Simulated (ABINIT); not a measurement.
# AlGaAs2 (zincblende [001] superlattice) (P-4m2): G0W0 with and without spin-orbit coupling

Wanted: the effect of spin-orbit coupling on the quasiparticle gap of AlGaAs2 (zincblende [001] superlattice) (P-4m2).

Program: ABINIT 10.8.3. Level of theory: PBEsol and many-body steps on it, plane waves. Results are calculated unless marked as measured.

The structure was built from a prototype and need not be the compound's stable phase.

### Step 1. The structure

The structure is tetragonal, space group P-4m2 (No. 115). The conventional cell has a = 4.013 Å, b = 4.013 Å, c = 5.653 Å, α = 90.00°, β = 90.00°, γ = 90.00°. Nearest to Ga lie 4 As at 2.45 Å. As has 2 Al at 2.45 Å and 2 Ga at 2.45 Å nearest. Al has 4 As at 2.45 Å nearest. It derives from GaAs. Farther neighbours are not listed.

The structure was relaxed with PBEsol. The structure type comes from a generator and need not be one that this composition takes. The runs that relaxed it are not among those shown.

### Step 2. Empty states on the mesh, 4×4×2 mesh, 128 bands

This step: ABINIT 10.8.3; DFT, PBEsol, plane waves, norm-conserving pseudopotentials.

The sums over transitions need many empty states on a uniform mesh; this step solves for them.

run.abi

```
acell 3*1.0 Angstrom
rprim 
  4.012873860044 0.000000000000 0.000000000000
  0.000000000000 4.012873860044 0.000000000000
  0.000000000000 0.000000000000 5.653081698734
ntypat 3
znucl 31 33 13
natom 4
typat 1 2 3 2
xred 
  0.000000000000 0.000000000000 0.125000000000
  0.500000000000 0.000000000000 0.375237529043
  0.500000000000 0.500000000000 0.625000000000
  0.000000000000 0.500000000000 0.874762470957
pp_dirpath "pseudos"
pseudos "Ga.upf, As.upf, Al.upf"
ecut 45
ngkpt 4 4 2
nshiftk 1
shiftk 0 0 0
kptopt 1
chksymbreak 0
iscf -2
irdden 1
istwfk *1
nband 128
nbdbuf 10
tolwfr 1e-09
nstep 60
prtvol 0
indata_prefix "in"
outdata_prefix "out"
tmpdata_prefix "tmp"
```

Run with:

```console
$ OMP_NUM_THREADS=1 mpirun -n 8 abinit run.abi > log
```

Numbers of over 12 decimals in the logs are rounded to 6 here.

What it wrote:

```text
.Version 10.8.3 of ABINIT. v10.8.2 released Aug 2026.

 Symmetries : space group P-4 m 2 (#115); Bravais tP (primitive tetrag.)
[... echo of the input left out ...]
== DATASET  1 ==================================================================
-   mpi_nproc: 8, omp_nthreads: 1 (-1 if OMP is not activated)
-    --> not optimal distribution: autoparal keyword recommended in input file <--

--- !DatasetInfo
iteration_state: {dtset: 1, }
dimensions: {natom: 4, nkpt: 12, mband: 128, nsppol: 1, nspinor: 1, nspden: 1, mpw: 8901, }
cutoff_energies: {ecut:  45.0, pawecutdg:  -1.0, }
[...]
1.74045    1.74921    1.76653    1.77128    1.77128    1.88320    1.88320    1.88761
   1.92674    1.94883    1.94889    1.96024    1.96917    1.97809    1.98238    1.98486
 prteigrs : prtvol=0 or 1, do not print more k-points.

== END DATASET(S) ==============================================================
================================================================================

 -outvars: echo values of variables after computation  --------
            nband         128
             nkpt          12
          spgroup         115
 [... the other variables as echoed above ...]

 Calculation completed.
```

Run time: 2.6 min. Hardware: 8 MPI ranks of Arm Neoverse N1, shared host; peak memory 0.86 GiB.

Numbers from this step:

```
gap                                                           : 0.9957 eV
k of the valence top                                          : 0, 0, 0
k of the conduction bottom                                    : 0, 0, 0
least direct gap                                              : 0.9957 eV
k points computed                                             : 12
lowest point of the top converged band, above the valence top : 46.18 eV
```

On this mesh the gap is 0.996 eV.

The density comes from a self-consistent run that is not shown.

### Step 3. Screening, 4×4×2 mesh, 118 bands, screening to 149.7 eV

The RPA dielectric matrix is built and inverted for each q.

This step: RPA screening on PBEsol, plane waves, norm-conserving pseudopotentials.

Changes to run.abi since step 2:

```diff
@@ -22,10 +22,11 @@
 chksymbreak 0
-iscf -2
-irdden 1
 istwfk *1
-nband 128
-nbdbuf 10
-tolwfr 1e-09
-nstep 60
-prtvol 0
+occopt 1
+irdwfk 1
+optdriver 3
+nband 118
+ecuteps 5.5
+inclvkb 0
+awtr 1
+symchi 1
 indata_prefix "in"
```

What it wrote:

```text
.Version 10.8.3 of ABINIT. v10.8.2 released Aug 2026.

 Symmetries : space group P-4 m 2 (#115); Bravais tP (primitive tetrag.)
[... echo of the input left out ...]
== DATASET  1 ==================================================================
-   mpi_nproc: 8, omp_nthreads: 1 (-1 if OMP is not activated)

--- !DatasetInfo
iteration_state: {dtset: 1, }
dimensions: {natom: 4, nkpt: 12, mband: 118, nsppol: 1, nspinor: 1, nspden: 1, mpw: 8901, }
cutoff_energies: {ecut:  45.0, pawecutdg:  -1.0, }
electrons: {nelect:   7.00000000E+01, charge:   0.00000000E+00, occopt:   1.00000000E+00, tsmear:   1.00000000E-02, }

 SCREENING: Calculation of the susceptibility and dielectric matrices

 Based on a program developped by R.W. Godby, V. Olevano, G. Onida, and L. Reining.
 Incorporated in ABINIT by V. Olevano, G.-M. Rignanese, and M. Torrent.
.Using double precision arithmetic ; gwpc =  8

[... cell and pseudopotentials left out ...]
--------------------------------------------------------------------------------

 ==== K-mesh for the wavefunctions ====
 Number of points in the irreducible wedge :    12
[... list of points left out ...]
 Together with  8 symmetry operations and time-reversal symmetry
 yields    32 points in the full Brillouin Zone.

 ==== Q-mesh for the screening function ====
 Number of points in the irreducible wedge :    12
[... list of points left out ...]
 Together with  8 symmetry operations and time-reversal symmetry
 yields    32 points in the full Brillouin Zone.

 setmesh: FFT mesh size selected  =    36x   36x   48
          total number of points  =        62208

 vcoul_init : cutoff-mode = AUXILIARY_FUNCTION
 q-points for optical limit:   1
     1)      0.000010    0.000020    0.000030

- screening: taking advantage of time-reversal symmetry
- Maximum band index for partially occupied states nbvw = 35
- Remaining bands to be divided among processors   nbcw = 83
- Number of bands treated by each node ~10

 Number of electrons calculated from density =   70.0000; Expected =   70.0000
 average of density, n =  0.113948
 r_s =    1.2796
 omega_plasma =   32.5618 [eV]

 calculating chi0 at frequencies [eV] :
  1    0.000000E+00    0.000000E+00
  2    0.000000E+00    3.256178E+01

--------------------------------------------------------------------------------
  q-point number  1        q = ( 0.000000, 0.000000, 0.000000) [r.l.u.]
--------------------------------------------------------------------------------
[... chi0 elements left out ...]
 For q-point:  0.000010 0.000020 0.000030
  dielectric constant =  29.5448
  dielectric constant without local fields =  31.8999

  Average fulfillment of the sum rule on Im[epsilon] for q-point    1 :     26.86  [%]
[... wings left out ...]
  q-point number  2        q = ( 0.250000, 0.000000, 0.000000) [r.l.u.]
--------------------------------------------------------------------------------
[... chi0 elements left out ...]
  Average fulfillment of the sum rule on Im[epsilon] for q-point    2 :     30.19  [%]

 [... 10 further q-points ...]
```

Wall time 4 min (8 MPI ranks); peak memory 5.3 GiB; 32 min of CPU time.

Numbers from this step:

| Item | Value |
| --- | --- |
| ε∞ with local fields, on this mesh, along the program's q direction | 29.54 |
| the same without local fields | 31.90 |
| plasma frequency | 32.56 eV |
| plane waves in the screening matrix | 363 |

Local fields lower ε∞ by 7 %. On a Γ-centred mesh this coarse the value itself is usually too large, while a short band sum pulls it down.

### Step 4. Scalar-relativistic

The self-energy is evaluated for the states that the input lists, and the levels follow from it, in one-shot runs by the linearised quasiparticle equation.

This step: G0W0 on PBEsol, plane waves, norm-conserving pseudopotentials.

Changes to run.abi since step 3:

```diff
@@ -25,8 +25,15 @@
 irdwfk 1
-optdriver 3
+optdriver 4
 nband 118
+gwcalctyp 0
+ecutsigx 45
+symsigma 1
+nkptgw 1
+kptgw 
+  0.0000000000 0.0000000000 0.0000000000
+bdgw 
+  34 37
 ecuteps 5.5
-inclvkb 0
-awtr 1
-symchi 1
+irdscr 1
+ppmodel 1
 indata_prefix "in"
```

What it wrote:

```text
.Version 10.8.3 of ABINIT. v10.8.2 released Aug 2026.

 Symmetries : space group P-4 m 2 (#115); Bravais tP (primitive tetrag.)
[... echo of the input left out ...]
== DATASET  1 ==================================================================
-   mpi_nproc: 8, omp_nthreads: 1 (-1 if OMP is not activated)

--- !DatasetInfo
iteration_state: {dtset: 1, }
dimensions: {natom: 4, nkpt: 12, mband: 118, nsppol: 1, nspinor: 1, nspden: 1, mpw: 8901, }
cutoff_energies: {ecut:  45.0, pawecutdg:  -1.0, }
electrons: {nelect:   7.00000000E+01, charge:   0.00000000E+00, occopt:   1.00000000E+00, tsmear:   1.00000000E-02, }

 SIGMA: Calculation of the GW corrections

 Based on a program developped by R.W. Godby, V. Olevano, G. Onida, and L. Reining.
 Incorporated in ABINIT by V. Olevano, G.-M. Rignanese, and M. Torrent.
.Using double precision arithmetic ; gwpc =  8

[... cell and pseudopotentials left out ...]
--------------------------------------------------------------------------------

 ==== K-mesh for the wavefunctions ====
 Number of points in the irreducible wedge :    12
[... list of points left out ...]
 Together with  8 symmetry operations and time-reversal symmetry
 yields    32 points in the full Brillouin Zone.

 ==== Q-mesh for screening function ====
 Number of points in the irreducible wedge :    12
[... list of points left out ...]
 Together with  8 symmetry operations and time-reversal symmetry
 yields    32 points in the full Brillouin Zone.

 vcoul_init : cutoff-mode = AUXILIARY_FUNCTION
 q-points for optical limit:   1
     1)      0.000010    0.000020    0.000030
 setmesh: FFT mesh size selected  =    45x   45x   72
          total number of points  =       145800

 Number of electrons calculated from density =   70.0000; Expected =   70.0000
 average of density, n =  0.113948
 r_s =    1.2796
 omega_plasma =   32.5618 [eV]

 === KS Band Gaps ===
  >>>> For spin  1
   Minimum direct gap =   0.9957 [eV], located at k-point      :   0.0000  0.0000  0.0000
   Fundamental gap    =   0.9957 [eV], Top of valence bands at :   0.0000  0.0000  0.0000
                                       Bottom of conduction at :   0.0000  0.0000  0.0000
 SIGMA fundamental parameters:
 PLASMON POLE MODEL  1
 number of plane-waves for SigmaX                 8901
 number of plane-waves for SigmaC and W            363
 number of plane-waves for wavefunctions          8901
 number of bands                                   118
 number of independent spin polarizations            1
 number of spinorial components                      1
 number of k-points in IBZ                          12
 number of q-points in IBZ                          12
 number of symmetry operations                       8
 number of k-points in BZ                           32
 number of q-points in BZ                           32
 number of frequencies for dSigma/dE                 9
 frequency step for dSigma/dE [eV]                0.25
 number of omega for Sigma on real axis              0
 max omega for Sigma on real axis  [eV]           0.00
 zcut for avoiding poles [eV]                     0.10

 EPSILON^-1 parameters (SCR file):
 dimension of the eps^-1 matrix on file            363
 dimension of the eps^-1 matrix used               363
 number of plane-waves for wavefunctions          8901
 number of bands                                   118
 number of q-points in IBZ                          12
 number of frequencies                               2
 number of real frequencies                          1
 number of imag frequencies                          1

 matrix elements of self-energy operator (all in [eV])

 Perturbative Calculation

--- !SelfEnergy_ee
iteration_state: {dtset: 1, }
kpoint     : [   0.000,    0.000,    0.000, ]
spin       : 1
KS_gap     :    0.996
QP_gap     :    1.689
Delta_QP_KS:    0.693
data: !SigmaeeData |
     Band     E0 <VxcDFT>   SigX SigC(E0)      Z dSigC/dE  Sig(E)    E-E0       E
       34   5.060 -13.723 -15.315   1.507   0.793  -0.261 -13.790  -0.067   4.994
       35   5.060 -13.723 -15.315   1.507   0.793  -0.261 -13.790  -0.067   4.994
       36   6.056 -13.435  -9.393  -3.259   0.800  -0.249 -12.808   0.626   6.682
       37   6.453  -9.535  -5.742  -3.554   0.807  -0.239  -9.342   0.192   6.646

== END DATASET(S) ==============================================================
================================================================================

 -outvars: echo values of variables after computation  --------
           etotal      0.0000000000E+00
            nband         118
             nkpt          12
          spgroup         115
 [... the other variables as echoed above ...]

 Calculation completed.
```

The job ended after 17 s (8 MPI ranks; peak memory 2.9 GiB; 2.2 min of CPU time).

This step gave:

- G0W0 gap on the points computed: 1.652 eV
- starting gap on the mesh: 0.9957 eV
- k of the valence top: 0, 0, 0
- k of the conduction bottom: 0, 0, 0
- Z at the valence top: 0.793
- Z at the conduction bottom: 0.807
- least direct G0W0 gap on the computed points: 1.652 eV

The gap on the mesh goes from 1.00 eV to 1.65 eV, a correction of +0.66 eV.

### Step 5. Empty states on the mesh, 4×4×2 mesh, 258 bands

This step: DFT, PBEsol with spin-orbit coupling, plane waves, norm-conserving pseudopotentials.

Changes to run.abi since step 4:

```diff
@@ -17,2 +17,3 @@
 ecut 45
+nspinor 2
 ngkpt 4 4 2
@@ -22,18 +23,10 @@
 chksymbreak 0
+iscf -2
+irdden 1
 istwfk *1
-occopt 1
-irdwfk 1
-optdriver 4
-nband 118
-gwcalctyp 0
-ecutsigx 45
-symsigma 1
-nkptgw 1
-kptgw 
-  0.0000000000 0.0000000000 0.0000000000
-bdgw 
-  34 37
-ecuteps 5.5
-irdscr 1
-ppmodel 1
+nband 258
+nbdbuf 22
+tolwfr 1e-09
+nstep 60
+prtvol 0
 indata_prefix "in"
```

What it wrote:

```text
.Version 10.8.3 of ABINIT. v10.8.2 released Aug 2026.

 Symmetries : space group P-4 m 2 (#115); Bravais tP (primitive tetrag.)
[... echo of the input left out ...]
== DATASET  1 ==================================================================
-   mpi_nproc: 8, omp_nthreads: 1 (-1 if OMP is not activated)
-    --> not optimal distribution: autoparal keyword recommended in input file <--

--- !DatasetInfo
iteration_state: {dtset: 1, }
dimensions: {natom: 4, nkpt: 12, mband: 258, nsppol: 1, nspinor: 2, nspden: 1, mpw: 8901, }
cutoff_energies: {ecut:  45.0, pawecutdg:  -1.0, }
[...]
1.92674    1.92674    1.94836    1.94837    1.94937    1.94938    1.96024    1.96027
   1.96910    1.96934    1.97796    1.97822    1.97896    1.97999    1.98401    1.98502
   1.98533    1.98550
 prteigrs : prtvol=0 or 1, do not print more k-points.

== END DATASET(S) ==============================================================
================================================================================

 -outvars: echo values of variables after computation  --------
            nband         258
             nkpt          12
          spgroup         115
 [... the other variables as echoed above ...]

 Calculation completed.
```

It took 17 min on 8 MPI ranks; peak memory 1.6 GiB; 2.3 h of CPU time.

Numbers from this step:

```
gap                                                           : 0.8942 eV
k of the valence top                                          : 0, 0, 0
k of the conduction bottom                                    : 0, 0, 0
least direct gap                                              : 0.8942 eV
k points computed                                             : 12
lowest point of the top converged band, above the valence top : 46.07 eV
```

On this mesh the gap is 0.894 eV.

The density comes from a self-consistent run that is not shown, made with spin-orbit coupling and fully relativistic files.

### Step 6. Screening, 4×4×2 mesh, 236 bands, screening to 149.7 eV

This step: RPA screening on PBEsol with spin-orbit coupling, plane waves, norm-conserving pseudopotentials.

Changes to run.abi since step 5:

```diff
@@ -23,10 +23,11 @@
 chksymbreak 0
-iscf -2
-irdden 1
 istwfk *1
-nband 258
-nbdbuf 22
-tolwfr 1e-09
-nstep 60
-prtvol 0
+occopt 1
+irdwfk 1
+optdriver 3
+nband 236
+ecuteps 5.5
+inclvkb 0
+awtr 1
+symchi 1
 indata_prefix "in"
@@ -34 +35,2 @@
 tmpdata_prefix "tmp"
+gwmem 10
```

What it wrote:

```text
.Version 10.8.3 of ABINIT. v10.8.2 released Aug 2026.

 Symmetries : space group P-4 m 2 (#115); Bravais tP (primitive tetrag.)
[... echo of the input left out ...]
== DATASET  1 ==================================================================
-   mpi_nproc: 8, omp_nthreads: 1 (-1 if OMP is not activated)

--- !DatasetInfo
iteration_state: {dtset: 1, }
dimensions: {natom: 4, nkpt: 12, mband: 236, nsppol: 1, nspinor: 2, nspden: 1, mpw: 8901, }
cutoff_energies: {ecut:  45.0, pawecutdg:  -1.0, }
electrons: {nelect:   7.00000000E+01, charge:   0.00000000E+00, occopt:   1.00000000E+00, tsmear:   1.00000000E-02, }

 SCREENING: Calculation of the susceptibility and dielectric matrices

 Based on a program developped by R.W. Godby, V. Olevano, G. Onida, and L. Reining.
 Incorporated in ABINIT by V. Olevano, G.-M. Rignanese, and M. Torrent.
.Using double precision arithmetic ; gwpc =  8

[... cell and pseudopotentials left out ...]
--------------------------------------------------------------------------------

 ==== K-mesh for the wavefunctions ====
 Number of points in the irreducible wedge :    12
[... list of points left out ...]
 Together with  8 symmetry operations and time-reversal symmetry
 yields    32 points in the full Brillouin Zone.

 ==== Q-mesh for the screening function ====
 Number of points in the irreducible wedge :    12
[... list of points left out ...]
 Together with  8 symmetry operations and time-reversal symmetry
 yields    32 points in the full Brillouin Zone.

 setmesh: FFT mesh size selected  =    36x   36x   48
          total number of points  =        62208

 vcoul_init : cutoff-mode = AUXILIARY_FUNCTION
 q-points for optical limit:   1
     1)      0.000010    0.000020    0.000030

- screening: taking advantage of time-reversal symmetry
- Maximum band index for partially occupied states nbvw = 70
- Remaining bands to be divided among processors   nbcw = 166
- Number of bands treated by each node ~20

 Number of electrons calculated from density =   70.0000; Expected =   70.0000
 average of density, n =  0.113948
 r_s =    1.2796
 omega_plasma =   32.5618 [eV]

 calculating chi0 at frequencies [eV] :
  1    0.000000E+00    0.000000E+00
  2    0.000000E+00    3.256178E+01

--------------------------------------------------------------------------------
  q-point number  1        q = ( 0.000000, 0.000000, 0.000000) [r.l.u.]
--------------------------------------------------------------------------------
[... chi0 elements left out ...]
 For q-point:  0.000010 0.000020 0.000030
  dielectric constant =  31.0421
  dielectric constant without local fields =  33.4408

  Average fulfillment of the sum rule on Im[epsilon] for q-point    1 :     26.86  [%]
[... wings left out ...]
  q-point number  2        q = ( 0.250000, 0.000000, 0.000000) [r.l.u.]
--------------------------------------------------------------------------------
[... chi0 elements left out ...]
  Average fulfillment of the sum rule on Im[epsilon] for q-point    2 :     30.24  [%]

 [... 10 further q-points ...]
```

It took 44 min on 8 MPI ranks; peak memory 3.1 GiB; 5.9 h of CPU time.

Numbers from this step:

| Property | Result |
| --- | --- |
| ε∞ with local fields, on this mesh, along the program's q direction | 31.04 |
| the same without local fields | 33.44 |
| plasma frequency | 32.56 eV |
| plane waves in the screening matrix | 363 |

(Continued in part 2 of 2.)

[Paths, hosts, dates, memory and timing lines, banners, echoed tables and standing remarks are left out of the program output.]

[Logs are printed without paths, hosts, clocks, repeated set-up lines and the standing remarks that a program may print on its own settings, such as how far it seeks lower states.]

[Runs of the session that timed out or met a known fault of the program may be left out.]

[Hosts, paths, dates, database ids (printed as entryN), source tags and the programs' standing remarks are cut or masked in the printed files.]

[G0W0 gaps are taken among the corrected bands and points alone; a level outside them can change the order at an edge.]

[Where the unnamed code stands beside ABINIT at settings called matched, ABINIT's density can come from a denser mesh and the files from another edition; pairs whose starting gaps differed by over 0.03 eV were left out, so agreement reads better than it is.]
